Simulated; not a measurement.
**What other settings do to the phonons of (GaSb)2(CuI)2 [001] superlattice, started as zinc blende**

Aim: a phonon run on (GaSb)2(CuI)2 [001] superlattice, started as zinc blende at the usual settings, then tests of other inputs against it.

Calculated with an electronic-structure code; DFT PBEsol, scalar-relativistic, plane waves, PAW.

Report form: the programs' logs are mostly left out.

The structure was built from a prototype and need not be the compound's stable phase.

## (1) Starting point

It takes space group Pmm2 (No. 25, orthorhombic). The conventional cell has a = 4.303 Å, b = 4.357 Å, c = 12.052 Å, α = 90.00°, β = 90.00°, γ = 90.00°. Nearest to Cu lie 2 Sb at 2.51 Å and 2 I at 2.69 Å. Cu has 4 I at 2.56 to 2.62 Å nearest. Nearest to Ga lie 2 Sb at 2.61 Å and 2 I at 2.83 Å. Nearest to Ga lie 4 Sb at 2.61 to 2.70 Å. I has 4 Cu at 2.56 to 2.69 Å nearest. Nearest to I lie 2 Cu at 2.62 Å and 2 Ga at 2.83 Å. Farther neighbours and most contacts between anions are not listed.

## (2) Zone-centre response

The cell comes from relaxations at this level that are not shown. The zone centre is the only wavevector solved here; it holds the modes that light can see, as far as symmetry allows. No field response is asked, since the mesh shows no gap.

Contents of input.yaml:

```yaml
crystal:
  lattice:
    - [3.0426721931, 3.0426721931, 0.0]
    - [-3.0810272933, 3.0810272933, 0.0]
    - [0.0, 0.0, 12.0515934325]
  atoms:
    - { symbol: Cu, position: [0.0, 0.0, 0.4902586642] }
    - { symbol: Cu, position: [0.5, 0.5, 0.7360088265] }
    - { symbol: Ga, position: [0.0, 0.0, 0.0090984255] }
    - { symbol: Ga, position: [0.5, 0.5, 0.2633571421] }
    - { symbol: I, position: [0.5, 0.0, 0.6236895614] }
    - { symbol: I, position: [0.0, 0.5, 0.8598111458] }
    - { symbol: Sb, position: [0.5, 0.0, 0.1313659993] }
    - { symbol: Sb, position: [0.0, 0.5, 0.3864102352] }
kpoints:
  mp_grid: { grid: [8, 8, 4] }
hamiltonian:
  xc: pbesol
scf:
  occupations: { method: methfessel_paxton, width: 0.2 }
output:
  eigenvalues: true
phonons:
  method: dfpt
```

Started as:

```
dft run input.yaml --threads 8 --pin off --max-ram 14336MiB --backend cpu --events-out ev --progress --plain --runs-dir out
```

Elapsed: 6 min, on 8 threads of Intel Xeon Platinum 8488C (Sapphire Rapids), shared host; peak memory 5.7 GiB.

Numbers from this step:

```
volume per atom                                         : 28.24 Å³
gap on the k-mesh                                       : 0 eV
sum-rule residual before enforcement                    : 1.21e-4 eV/Å²
point group                                             : mm2
highest optical mode at the zone centre (no LO-TO term) : 231.4 cm⁻¹
lowest optical zone-centre mode                         : 31.59 cm⁻¹
```

Patterns of degenerate modes are one choice out of their space. The modes at Γ (shares of kinetic energy by element, %):

```
mode  frequency (cm⁻¹)  symmetry  Cu %  Ga %  I %  Sb %
   1               0.0  acoustic    17    18   33    32
   2               0.0  acoustic    17    18   33    32
   3               0.0  acoustic    17    18   33    32
   4              31.6        B2    10    29   25    37
   5              34.4        B1    15    24   20    40
   6              39.2        B1    28    17   30    26
   7              45.3        B2    19    18   30    32
   8              47.8        B1    32    18   25    25
   9              49.1        B2    30    14   34    21
  10              73.7        A1    21    13   39    27
  11              85.5        A1    21    14   40    25
  12              99.7        B1    55     0   45     0
  13             117.7        B2     2    61   37     0
  14             120.6        B1    53     0   47     0
  15             121.2        A1    26     3   45    26
  16             135.3        A1    58     0   40     2
  17             147.6        A1    56    14    0    30
  18             163.4        B2    59     0   41     0
  19             182.9        B2     0    59    0    41
  20             192.3        A1     0    70    3    27
  21             205.9        A1     1    67    0    31
  22             207.7        B2    63     0    0    37
  23             219.9        B1     0    60    0    40
  24             231.4        B1     0    62    0    38
```

Displacements in mode 4 (31.6 cm⁻¹), the largest set to 1:
```
Cu1  0.04 -0.04  0.00
Cu2 -0.62  0.62  0.00
Ga3 -0.21  0.21  0.00
Ga4  1.00 -1.00  0.00
I5  -0.57  0.57  0.00
I6  -0.41  0.41  0.00
Sb7  0.88 -0.88  0.00
Sb8  0.00  0.00  0.00
```

Displacements in mode 21 (205.9 cm⁻¹), the largest set to 1:
```
Cu1  0.00  0.00  0.14
Cu2  0.00  0.00 -0.03
Ga3  0.00  0.00  0.02
Ga4  0.00  0.00  1.00
I5   0.00  0.00  0.03
I6   0.00  0.00  0.02
Sb7  0.00  0.00 -0.22
Sb8  0.00  0.00 -0.46
```

Before it was imposed, the acoustic sum rule was missed by 1.2e-4 eV/Å². Small misses are needed for a sound result but don't prove that mesh and cutoff are converged. The lowest optical mode is real, 31.6 cm⁻¹.

## (3) Test: field response on

The change under test: field response on. The response to a static field needs a gap. Against the base run the input also has a cap on SCF iterations.

Changes to input.yaml since step 2:

```diff
@@ -20,2 +20,3 @@
   occupations: { method: methfessel_paxton, width: 0.2 }
+  max_iter: 80
 output:
@@ -24 +25,3 @@
   method: dfpt
+  dielectric: true
+  rigid_motions: translations
```

Elapsed: 30 s, on 8 threads; peak memory 2.1 GiB.

The run ended with an error after its SCF cycle had converged; no result of it is taken.

The fault put into the input: a field response asked of a metal.

## (4) Test: a typed displacement of 0.002 Å

The change under test: a typed displacement of 0.002 Å. A short step drowns in force noise and a long one picks up anharmonic terms. Against the base run the input also has finite displacements, to which this key belongs, in place of linear response, in the unit cell.

Changes to input.yaml since step 3:

```diff
@@ -20,3 +20,2 @@
   occupations: { method: methfessel_paxton, width: 0.2 }
-  max_iter: 80
 output:
@@ -24,4 +23,4 @@
 phonons:
-  method: dfpt
-  dielectric: true
-  rigid_motions: translations
+  method: fd
+  supercell: [1, 1, 1]
+  amplitude: 0.002
```

It took 4 min on 8 threads; peak memory 2.5 GiB.

The run was cut off at the time limit after its SCF cycle had converged; no result of it is taken.

The program's message: “Warning: RAYON”

## (5) What came out

```yaml
highest_optical_mode_at_the_zone_centre_no_lo_to_term_base: 231 cm⁻¹
lowest_optical_zone_centre_mode_base: 31.6 cm⁻¹
```

What this shows: With field response on the run ended with an error: a field response asked of a metal. With a typed displacement of 0.002 Å the run was stopped at its time limit after 240 s, which says nothing on the setting. With no gap, or one that is small against the smearing, the frequencies hang on the k mesh and the smearing, most of all near Kohn anomalies. A semilocal functional can close a gap that the real compound would have, so the metallic treatment may be an artefact of the level. Spin-orbit coupling is left out, which can matter for the heavy elements here. The starting cell was built on a prototype and not taken from a measurement, so the phase need not exist. These are harmonic frequencies at zero temperature: anharmonic shifts, linewidths and thermal expansion are left out.

[Logs are printed without paths, hosts, clocks, repeated set-up lines and the standing remarks that a program may print on its own settings, such as how far it seeks lower states.]

[Hosts, paths, dates, database ids (printed as entryN), source tags and the programs' standing remarks are cut or masked in the printed files.]
